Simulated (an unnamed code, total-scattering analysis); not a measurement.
**Al2O3: neutron weights and totals by hand**

A simulated model of Al2O3 at 2500 K, fixed volume (mean pressure 2.0 GPa), from ab initio molecular dynamics with the unnamed code (PBE, plane waves, PAW set soft_1, Langevin thermostat, no spin, fixed volume). The average runs over 3.4 ps of 120 atoms, so shells between rare elements are rough. Mean temperature 2485 K, largest m.s.d. 4.73 Å², energy drift -10 meV an atom (last third less first, no steady trend), Langevin friction 2 ps⁻¹; the first quarter of the run is discarded. Start: last frame of a classical run of this cell at the same density and temperature. It is a liquid. Atom fractions Al 0.4000, O 0.6000; masses Al 26.982, O 15.999 u; density 2.8500 g/cm³; coherent lengths Al 3.449, O 5.8037 fm. Faber–Ziman partials at a few Q:

| Q (Å⁻¹) | S O–O | S Al–O | S Al–Al |
| --- | --- | --- | --- |
| 2.70 | 2.893 | -1.137 | 2.314 |
| 4.10 | 0.738 | 1.597 | 1.146 |
| 4.60 | 1.088 | 1.492 | 1.337 |

The pair function g(AlO), r in Å, every 0.06 Å up to its first minimum: 1.47 0.01, 1.53 0.16, 1.59 0.91, 1.65 2.52, 1.71 4.32, 1.77 5.29, 1.83 5.09, 1.89 4.22, 1.95 3.14, 2.01 2.28, 2.07 1.60, 2.13 1.08, 2.19 0.85, 2.25 0.60, 2.31 0.50, 2.37 0.38, 2.43 0.33, 2.49 0.30, 2.55 0.29, 2.61 0.29.

**Tasks.** (a) The number density. (b) The neutron weights. (c) The neutron S(Q) at the listed Q. (d) The Bhatia–Thornton terms S_NN and S_CC there. (e) The number of O around Al.

(a) The mean mass is 0.4000×26.982 + 0.6000×15.999 = 20.392 u, so ρ₀ = 2.8500/(20.392 × 1.66054) = 0.08417 Å⁻³.

(b) ⟨b⟩ = 0.4000×3.449 + 0.6000×5.8037 = 4.862 fm. The weight of a pair is ci cj bi bj (2 − δij)/⟨b⟩²: O–O 0.513, Al–O 0.406, Al–Al 0.081; they sum to 1.000.

(c) S = 1 + Σ w (Sij − 1). At 2.70 Å⁻¹: 1 + 0.971 − 0.869 + 0.106 = 1.208; O–O pushes up most; Al–O pulls down most. At 4.10 Å⁻¹: 1 − 0.134 + 0.243 + 0.012 = 1.121; Al–O pushes up most; O–O pulls down most. At 4.60 Å⁻¹: 1 + 0.045 + 0.200 + 0.027 = 1.272; Al–O pushes up most.

(d) S_NN = c₁²S₁₁ + c₂²S₂₂ + 2c₁c₂S₁₂ and S_CC = c₁c₂[1 + c₁c₂(S₁₁ + S₂₂ − 2S₁₂)], with 1 = Al: 2.70 Å⁻¹: S_NN = 0.87, S_CC/(c₁c₂) = 2.80; 4.10 Å⁻¹: S_NN = 1.22, S_CC/(c₁c₂) = 0.69; 4.60 Å⁻¹: S_NN = 1.32, S_CC/(c₁c₂) = 0.87. A random mixture has S_CC/(c₁c₂) = 1; a value well above it means concentration waves of period 2π/Q: alternation near the main peak or below it, clustering toward Q = 0.

(e) n = 4πρ₀ c(O) Σ r² g Δr. The sum Σ r² g over the listed points is 123.4 Å², so n = 4π × 0.08417 × 0.6000 × 123.4 × 0.06 = 4.70; counting pairs in the frames up to 2.64 Å gives 4.71. By balance, each O has n c(Al)/c(O) = 3.13 Al.

Cost of the run (unnamed code, dynamics of 3000 steps, PBE, Al2O3, 120 atoms, k-mesh 1×1×1, cutoff 420 eV): 19 min of wall time on 1 × NVIDIA GB200 (shared by up to 3 runs) with 16 threads of Arm Neoverse V2, shared host.
